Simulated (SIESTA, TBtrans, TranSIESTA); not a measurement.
# Green-function transport: Sn chain with one Pt atom in line (relaxed at zero bias, lead layers held), part 4 of 6

How does Sn chain with one Pt atom in line (relaxed at zero bias, lead layers held) carry current as the voltage rises? The current runs along the third cell vector; the first and last atoms are layers of the leads.

SIESTA 5.4.2, TranSIESTA 5.4.2 and TBtrans 5.4.2; PBE, numerical atomic orbitals (DZP), PseudoDojo norm-conserving files converted to PSML; Green functions with half-infinite leads (the session's first sound run).

So far, transmission at the Fermi level: step 5 (transmission at zero bias, case first run) 2.15; step 7 (bias 0.3 V) 2.15. Also open channels of the lead: step 5 3.00.

### Step 9. Transmission and current under bias, case first run, bias 0.6 V

This step: PBE, numerical atomic orbitals (DZP), PseudoDojo norm-conserving files converted to PSML; open system by non-equilibrium Green functions (TBtrans 5.4.2).

The input, TBT.fdf:

```
TS.Voltage 0.6 eV
%block TBT.k
  1 0 0 0.0
  0 1 0 0.0
  0 0 1 0.0
%endblock TBT.k
%block TBT.Contour.line
  from -2.0125 eV to 2.0125 eV
  delta 0.025 eV
  method mid-rule
%endblock TBT.Contour.line
TBT.T.Bulk true
TBT.DOS.Gf true
TBT.T.Eig 3
TBT.Elecs.Eta 0.0001 eV
TBT.DOS.A true
TBT.Current.Orb true
%include DEV.fdf
```

The run is started by

```
$ OMP_NUM_THREADS=1 mpirun -n 4 tbtrans TBT.fdf > main.tbt0.6.out
```

Log:

```text
[set-up: chosen lines alone; mixer, timer, moment and ruler lines and repeats of a warning are left out throughout]
                           *  WELCOME TO TBtrans  *
reinit: Reading from file TBT.fdf
reinit: System Label: DEV
tbt: Number of transport k-points = 1
tbt: Electronic temperature (reference)             =  300.0000 K
tbt: Voltage                                        =    0.6000 Volts
tbt:           >> Electrodes <<
tbt: >> Left
tbt:   Chemical shift                               =    0.300000 eV
tbt:   Electronic temperature                       =  300.000000 K
[...]
tbt:   Chemical shift                               =   -0.300000 eV
tbt:   Electronic temperature                       =  300.000000 K
tbt:   Electrode self-energy imaginary Eta          =  0.1000E-03 eV
ts:              >> TBtrans contour <<
 Left principal cell is perfect!
 Right principal cell is perfect!
Region (5): [A]-device
  [ 4 -- 8 ]
  [ 1 -- 3 ]
  [ 4 -- 5 ]
  [ 9 -- 11 ]
  [ 7 -- 8 ]
Region (3): [TRI] device region
tbt: [memory] sum of electrode and sparse: 859.832 kB
tbt: Estimated file size of DEV.TBT.nc: 4.458 MB
[...]
Currents (ensure entire Fermi function window):
Left -> Right, V [V] / I [A]: 0.600000     V / 0.489304E-04 A
Left -> Right, V [V] / P [W]: 0.600000     V / -.146060E-04 W
```

Wall time 1.4 s (4 MPI ranks of Arm Neoverse V2, shared host); peak memory 0.19 GiB.

One spin; bias 0.6 V. Table of transmission by energy, zero at the mean Fermi level:

| energy (eV) | transmission |
| --- | --- |
| -2.000 | 0.990 |
| -1.900 | 0.989 |
| -1.800 | 0.989 |
| -1.700 | 0.990 |
| -1.600 | 0.992 |
| -1.500 | 0.995 |
| -1.400 | 0.998 |
| -1.300 | 0.999 |
| -1.200 | 0.993 |
| -1.100 | 0.961 |
| -1.000 | 0.844 |
| -0.900 | 0.489 |
| -0.800 | 0.0301 |
| -0.700 | 0.107 |
| -0.600 | 0.334 |
| -0.500 | 1.16 |
| -0.400 | 1.89 |
| -0.300 | 2.02 |
| -0.200 | 2.09 |
| -0.100 | 2.12 |
| 0.000 | 2.13 |
| 0.100 | 2.13 |
| 0.200 | 2.11 |
| 0.300 | 2.10 |
| 0.400 | 2.08 |
| 0.500 | 2.07 |
| 0.600 | 2.06 |
| 0.700 | 2.05 |
| 0.800 | 2.05 |
| 0.900 | 2.06 |
| 1.000 | 2.07 |
| 1.100 | 2.08 |
| 1.200 | 2.10 |
| 1.300 | 2.12 |
| 1.400 | 2.14 |
| 1.500 | 2.17 |
| 1.600 | 2.19 |
| 1.700 | 2.21 |
| 1.800 | 2.22 |
| 1.900 | 2.24 |
| 2.000 | 2.24 |

The current is 97.9 μA for both spins, so I/V is 2.11 G0. TBtrans prints one spin, half of that.

### Step 10. Self-consistent junction under bias, case first run, bias 0.9 V

This step: PBE, numerical atomic orbitals (DZP), PseudoDojo norm-conserving files converted to PSML; open system by non-equilibrium Green functions (TranSIESTA 5.4.2).

The bias moves on to 0.9 V from the last converged density.

The input, DEV.fdf:

```
SystemLabel DEV
NumberOfAtoms 11
NumberOfSpecies 2
%block ChemicalSpeciesLabel
  1 50 Sn
  2 78 Pt
%endblock ChemicalSpeciesLabel
LatticeConstant 1.0 Ang
%block LatticeVectors
  9.000000 0.000000 0.000000
  0.000000 9.000000 0.000000
  0.000000 0.000000 29.842400
%endblock LatticeVectors
AtomicCoordinatesFormat Ang
%block AtomicCoordinatesAndAtomicSpecies
  4.500000 4.500000 1.375000 1
  4.500000 4.500000 4.125000 1
  4.500000 4.500000 6.875000 1
  4.500000 4.500000 9.658885 1
  4.500000 4.500000 12.412660 1
  4.500000 4.500000 14.921199 2
  4.500000 4.500000 17.429739 1
  4.500000 4.500000 20.183516 1
  4.500000 4.500000 22.967400 1
  4.500000 4.500000 25.717400 1
  4.500000 4.500000 28.467400 1
%endblock AtomicCoordinatesAndAtomicSpecies
XC.Functional GGA
XC.Authors PBE
PAO.BasisSize DZP
PAO.EnergyShift 0.01 Ry
PAO.SplitNorm 0.15
Mesh.Cutoff 300 Ry
ElectronicTemperature 300 K
Spin non-polarized
MaxSCFIterations 120
SCF.MustConverge true
SCF.DM.Tolerance 0.002
SCF.H.Tolerance 0.03 eV
TS.SCF.DM.Tolerance 0.0001
TS.SCF.H.Tolerance 3.675e-04 Ry
SCF.Mixer.Method Pulay
SCF.Mixer.Weight 0.1
SCF.Mixer.History 4
WriteMullikenPop 1
%block kgrid.MonkhorstPack
  1 0 0 0.0
  0 1 0 0.0
  0 0 6 0.0
%endblock kgrid.MonkhorstPack
%block TS.Elecs
  Left
  Right
%endblock TS.Elecs
%block TS.Elec.Left
  HS ELEC.TSHS
  DM-init bulk
  chemical-potential Left
  semi-inf-direction -A3
  electrode-position 1
  bulk true
  Eta 0.0001 eV
  Out-of-core true
  tbt.Out-of-core false
%endblock TS.Elec.Left
%block TS.Elec.Right
  HS ELEC.TSHS
  DM-init bulk
  chemical-potential Right
  semi-inf-direction +A3
  electrode-position end -1
  bulk true
  Eta 0.0001 eV
  Out-of-core true
  tbt.Out-of-core false
%endblock TS.Elec.Right
%block TS.ChemPots
  Left
  Right
%endblock TS.ChemPots
%block TS.ChemPot.Left
  mu V/2
  contour.eq
    begin
      C-Left
      T-Left
    end
%endblock TS.ChemPot.Left
%block TS.Contour.C-Left
  part circle
  from -120.0 eV + V/2 to -10 kT + V/2
  points 40
  method g-legendre
%endblock TS.Contour.C-Left
%block TS.Contour.T-Left
  part tail
  from prev to inf
  points 10
  method g-fermi
%endblock TS.Contour.T-Left
%block TS.ChemPot.Right
  mu -V/2
  contour.eq
    begin
      C-Right
      T-Right
    end
%endblock TS.ChemPot.Right
%block TS.Contour.C-Right
  part circle
  from -120.0 eV - V/2 to -10 kT - V/2
  points 40
  method g-legendre
%endblock TS.Contour.C-Right
%block TS.Contour.T-Right
  part tail
  from prev to inf
  points 10
  method g-fermi
%endblock TS.Contour.T-Right
TS.Elecs.Neglect.Principal true
TS.Contours.Eq.Pole 2.5 eV
%block TS.Contours.nEq
  neq
%endblock TS.Contours.nEq
%block TS.Contour.nEq.neq
  part line
  from -|V|/2 - 5 kT to |V|/2 + 5 kT
  delta 0.02 eV
  method mid-rule
%endblock TS.Contour.nEq.neq
SaveElectrostaticPotential true
DM.UseSaveDM true
SolutionMethod transiesta
TS.Voltage 0.9 eV
TS.SCF.dQ.Converge false
TS.Contours.nEq.Eta 0.005 eV
```

The run is started by

```
$ OMP_NUM_THREADS=1 mpirun -n 4 siesta DEV.fdf > main.scf0.9.out
```

Log:

```text
[...]
initatomlists: Number of atoms, orbitals, and projectors:     11   199   212
siesta: k-grid: Number of k-points = 4
ts: Voltage                                         =    0.9000 Volts
Attempting to read DM, EDM from TSDE file... Succeeded...
InitMesh: MESH = 96 x 96 x 320 = 2949120
[...]
iscf     Eharris(eV)        E_KS(eV)     FreeEng(eV)     dDmax    Ef(eV) dHmax(eV)
[...]
ts-scf:   25   -28991.324377   -28991.318647   -28991.318647  0.000225 -4.133352  0.006523
ts-q:    73.035    40.954     0.880    40.954     1.054 -0.760E-01
[...]
ts-q:    73.036    40.954     0.880    40.954     1.054 -0.758E-01
ts-scf:   28   -28991.313448   -28991.315634   -28991.315634  0.000066 -4.133352  0.003554
[...]
SCF Convergence by DM+H criterion
max |DM_out - DM_in|         :     0.0000655571
max |H_out - H_in|      (eV) :     0.0035536553
     Q(TS) - Q(dev)          :    -0.0758108946
SCF cycle converged after 28 iterations
Total charge                  [Q]  :    157.92419
Excess charge                [dQ]  : -7.58109E-02
siesta:         Total =  -24967.696955
siesta:         Fermi =      -4.133352
dhscf: Vacuum level (max, mean) =    0.459655   -0.056689 eV
Job completed
```

The job ended after 25 s (4 MPI ranks; peak memory 1.2 GiB).

Electrostatic, mean over the points within 1.5 Å of the atoms' projections. Potential energy less that at 0 V, bias 0.9 V against z:

| z (Å) | potential energy less that at 0 V, bias 0.9 V (eV) |
| --- | --- |
| 0 | 0.450 |
| 1 | 0.420 |
| 2 | 0.385 |
| 3 | 0.347 |
| 4 | 0.311 |
| 5 | 0.286 |
| 6 | 0.303 |
| 7 | 0.413 |
| 8 | 0.182 |
| 9 | -0.254 |
| 10 | -0.302 |
| 11 | 0.0317 |
| 12 | 0.171 |
| 13 | 0.0468 |
| 14 | -0.0956 |
| 15 | -0.275 |
| 16 | -0.191 |
| 17 | -0.271 |
| 18 | -0.360 |
| 19 | -0.354 |
| 20 | -0.354 |
| 21 | -0.374 |
| 22 | -0.449 |
| 23 | -0.449 |
| 24 | -0.402 |
| 25 | -0.384 |
| 26 | -0.383 |
| 27 | -0.392 |
| 28 | -0.408 |
| 29 | -0.430 |

The open region is not held to a fixed charge; it ends 0.076 electron under neutrality, which can shift levels. Over a third of the bias falls in the electrode layers or within 2 Å of them; a longer scattering region was not tried.

### Step 11. Transmission and current under bias, case first run, bias 0.9 V

This step: PBE, numerical atomic orbitals (DZP), PseudoDojo norm-conserving files converted to PSML; open system by non-equilibrium Green functions (TBtrans 5.4.2).

TBT.fdf, as its differences from that of step 9:

```diff
@@ -1,2 +1,2 @@
-TS.Voltage 0.6 eV
+TS.Voltage 0.9 eV
 %block TBT.k
```

The run is started by

```
$ OMP_NUM_THREADS=1 mpirun -n 4 tbtrans TBT.fdf > main.tbt0.9.out
```

Log:

```text
[set-up: chosen lines alone; mixer, timer, moment and ruler lines and repeats of a warning are left out throughout]
                           *  WELCOME TO TBtrans  *
reinit: Reading from file TBT.fdf
reinit: System Label: DEV
tbt: Number of transport k-points = 1
tbt: Electronic temperature (reference)             =  300.0000 K
tbt: Voltage                                        =    0.9000 Volts
tbt:           >> Electrodes <<
tbt: >> Left
tbt:   Chemical shift                               =    0.450000 eV
tbt:   Electronic temperature                       =  300.000000 K
[...]
tbt:   Chemical shift                               =   -0.450000 eV
tbt:   Electronic temperature                       =  300.000000 K
tbt:   Electrode self-energy imaginary Eta          =  0.1000E-03 eV
ts:              >> TBtrans contour <<
 Left principal cell is perfect!
 Right principal cell is perfect!
Region (5): [A]-device
  [ 4 -- 8 ]
  [ 1 -- 3 ]
  [ 4 -- 5 ]
  [ 9 -- 11 ]
  [ 7 -- 8 ]
Region (3): [TRI] device region
tbt: [memory] sum of electrode and sparse: 859.832 kB
tbt: Estimated file size of DEV.TBT.nc: 4.458 MB
[...]
Currents (ensure entire Fermi function window):
Left -> Right, V [V] / I [A]: 0.900000     V / 0.532326E-04 A
Left -> Right, V [V] / P [W]: 0.900000     V / -.215243E-04 W
```

The job ended after 1.4 s (4 MPI ranks; peak memory 0.2 GiB).

One spin; bias 0.9 V. Transmission against energy, zero at the mean Fermi level:

energy (eV), transmission and a bar:
```
   -2.000       0.98 ###########
   -1.800       0.98 ###########
   -1.600       0.99 ###########
   -1.400       1.00 ###########
   -1.200       0.95 ###########
   -1.000       0.36 ###
   -0.800       0.17 
   -0.600       0.50 #####
   -0.400       0.63 ######
   -0.200       1.55 ###################
    0.000       1.64 ####################
    0.200       1.70 #####################
    0.400       1.79 ######################
    0.600       1.91 ########################
    0.800       2.05 #########################
    1.000       2.19 ###########################
    1.200       2.31 #############################
    1.400       2.37 ##############################
    1.550       2.39 ##############################
    1.600       2.39 ##############################
    1.800       2.36 ##############################
    2.000       2.29 #############################
```

The current is 106 μA for both spins, so I/V is 1.53 G0. TBtrans prints one spin, half of that.

### Step 12. Transmission and current under bias, case first run, bias 1.2 V

The self-consistent run for this step, of the same form as before, is left out; it ended after 25 cycles with 0.11 electron out of balance. Its potential overshoots the leads' levels.

TBT.fdf, as its differences from that of step 11:

```diff
@@ -1,2 +1,2 @@
-TS.Voltage 0.9 eV
+TS.Voltage 1.2 eV
 %block TBT.k
```

The run is started by

```
$ OMP_NUM_THREADS=1 mpirun -n 4 tbtrans TBT.fdf > main.tbt1.2.out
```

Log:

```text
[set-up: chosen lines alone; mixer, timer, moment and ruler lines and repeats of a warning are left out throughout]
                           *  WELCOME TO TBtrans  *
reinit: Reading from file TBT.fdf
reinit: System Label: DEV
tbt: Number of transport k-points = 1
tbt: Electronic temperature (reference)             =  300.0000 K
tbt: Voltage                                        =    1.2000 Volts
tbt:           >> Electrodes <<
tbt: >> Left
tbt:   Chemical shift                               =    0.600000 eV
tbt:   Electronic temperature                       =  300.000000 K
[...]
tbt:   Chemical shift                               =   -0.600000 eV
tbt:   Electronic temperature                       =  300.000000 K
tbt:   Electrode self-energy imaginary Eta          =  0.1000E-03 eV
ts:              >> TBtrans contour <<
 Left principal cell is perfect!
 Right principal cell is perfect!
Region (5): [A]-device
  [ 4 -- 8 ]
  [ 1 -- 3 ]
  [ 4 -- 5 ]
  [ 9 -- 11 ]
  [ 7 -- 8 ]
Region (3): [TRI] device region
tbt: [memory] sum of electrode and sparse: 859.832 kB
tbt: Estimated file size of DEV.TBT.nc: 4.458 MB
[...]
Currents (ensure entire Fermi function window):
Left -> Right, V [V] / I [A]:  1.20000     V / 0.556875E-04 A
Left -> Right, V [V] / P [W]:  1.20000     V / -.263208E-04 W
```

Wall time 1.4 s (4 MPI ranks); peak memory 0.2 GiB.

One spin; bias 1.2 V. The transmission by energy, zero at the mean Fermi level:

| energy (eV) | transmission |
| --- | --- |
| -2.000 | 0.925 |
| -1.900 | 0.955 |
| -1.800 | 0.971 |
| -1.700 | 0.982 |
| -1.600 | 0.991 |
| -1.500 | 0.996 |
| -1.400 | 0.986 |
| -1.300 | 0.921 |
| -1.200 | 0.672 |
| -1.100 | 0.145 |
| -1.000 | 0.0350 |
| -0.900 | 0.253 |
| -0.800 | 0.421 |
| -0.700 | 0.524 |
| -0.600 | 0.589 |
| -0.500 | 0.629 |
| -0.400 | 0.657 |
| -0.300 | 0.677 |
| -0.200 | 0.821 |
| -0.100 | 1.14 |
| 0.000 | 1.28 |
| 0.100 | 1.38 |
| 0.200 | 1.47 |
| 0.300 | 1.57 |
| 0.400 | 1.68 |
| 0.500 | 1.80 |
| 0.600 | 1.93 |
| 0.700 | 2.06 |
| 0.800 | 2.19 |
| 0.900 | 2.31 |
| 1.000 | 2.41 |
| 1.100 | 2.48 |
| 1.200 | 2.51 |
| 1.275 | 2.52 |
| 1.300 | 2.52 |
| 1.400 | 2.51 |
| 1.500 | 2.47 |
| 1.600 | 2.43 |
| 1.700 | 2.37 |
| 1.800 | 2.30 |
| 1.900 | 2.23 |
| 2.000 | 2.14 |

The current is 111 μA for both spins, so I/V is 1.20 G0. TBtrans prints one spin, half of that. It rests on the potential of the step before, which overshoots the leads' levels, so it shares that doubt.

### Step 13. Current against voltage, case first run

This step: PBE, numerical atomic orbitals (DZP), PseudoDojo norm-conserving files converted to PSML; open system by non-equilibrium Green functions (SIESTA post-processed).

The currents of all voltages are gathered, beside the estimate that a fixed zero-bias T(E) would give.

Table of current through one cell, both spins by bias:

| bias (V) | self-consistent (μA) | from the zero-bias transmission (μA) |
| --- | --- | --- |
| 0.000 | 0 | 0 |
| 0.300 | 49.6 | 49.7 |
| 0.600 | 97.9 | 97.4 |
| 0.900 | 106 | 141 |
| 1.200 | 111 | 177 |

### Step 14. The open system under bias, case bias reversed, bias -0.3 V

This step: PBE, numerical atomic orbitals (DZP), PseudoDojo norm-conserving files converted to PSML; open system by non-equilibrium Green functions (TranSIESTA 5.4.2).

The bias is reversed, starting again from a zero-bias density: -0.3 V.

DEV.fdf, as its differences from that of step 10:

```diff
@@ -134,3 +134,3 @@
 SolutionMethod transiesta
-TS.Voltage 0.9 eV
+TS.Voltage -0.3 eV
 TS.SCF.dQ.Converge false
```

The run is started by

```
$ OMP_NUM_THREADS=1 mpirun -n 4 siesta DEV.fdf > reverse.scf-0.3.out
```

Log:

```text
[...]
initatomlists: Number of atoms, orbitals, and projectors:     11   199   212
siesta: k-grid: Number of k-points = 4
ts: Voltage                                         =   -0.3000 Volts
Attempting to read DM, EDM from TSDE file... Succeeded...
InitMesh: MESH = 96 x 96 x 320 = 2949120
[...]
iscf     Eharris(eV)        E_KS(eV)     FreeEng(eV)     dDmax    Ef(eV) dHmax(eV)
[...]
ts-scf:   11   -28991.751350   -28991.753424   -28991.753424  0.000162 -4.133352  0.006253
ts-q:    72.937    40.954     1.066    40.954     1.031 -0.120E-01
[...]
ts-q:    72.936    40.954     1.066    40.954     1.031 -0.125E-01
ts-scf:   14   -28991.752431   -28991.752924   -28991.752924  0.000066 -4.133352  0.003039
[...]
SCF Convergence by DM+H criterion
max |DM_out - DM_in|         :     0.0000659175
max |H_out - H_in|      (eV) :     0.0030387141
     Q(TS) - Q(dev)          :    -0.0124930026
SCF cycle converged after 14 iterations
Total charge                  [Q]  :    157.98751
Excess charge                [dQ]  : -1.24930E-02
siesta:         Total =  -24968.134245
siesta:         Fermi =      -4.133352
dhscf: Vacuum level (max, mean) =    0.289793    0.037872 eV
Job completed
```

The job ended after 15 s (4 MPI ranks; peak memory 1 GiB).

Electrostatic, mean over the points within 1.5 Å of the atoms' projections. Potential energy less that at 0 V, bias -0.3 V against z:

| z (Å) | potential energy less that at 0 V, bias -0.3 V (eV) |
| --- | --- |
| 0 | -0.150 |
| 1 | -0.144 |
| 2 | -0.139 |
| 3 | -0.134 |
| 4 | -0.130 |
| 5 | -0.129 |
| 6 | -0.134 |
| 7 | -0.151 |
| 8 | -0.134 |
| 9 | -0.0902 |
| 10 | -0.0726 |
| 11 | -0.0958 |
| 12 | -0.0953 |
| 13 | -0.0551 |
| 14 | -0.0235 |
| 15 | -0.0178 |
| 16 | 0.0102 |
| 17 | 0.0477 |
| 18 | 0.0905 |
| 19 | 0.0760 |
| 20 | 0.0543 |
| 21 | 0.0744 |
| 22 | 0.132 |
| 23 | 0.145 |
| 24 | 0.129 |
| 25 | 0.126 |
| 26 | 0.129 |
| 27 | 0.134 |
| 28 | 0.140 |
| 29 | 0.146 |

The open region is not held to a fixed charge; it ends 0.013 electron under neutrality, which is small. Over a third of the bias falls in the electrode layers or within 2 Å of them; a longer scattering region was not tried.

[end of part 4 of 6]

[Logs are printed without paths, hosts, clocks, repeated set-up lines and the standing remarks that a program may print on its own settings, such as how far it seeks lower states.]

[Hosts, paths, dates, database ids (printed as entryN), source tags and the programs' standing remarks are cut or masked in the printed files.]

[The hand estimate by Mott's formula is printed only where it lies within 25 % of the full integral.]
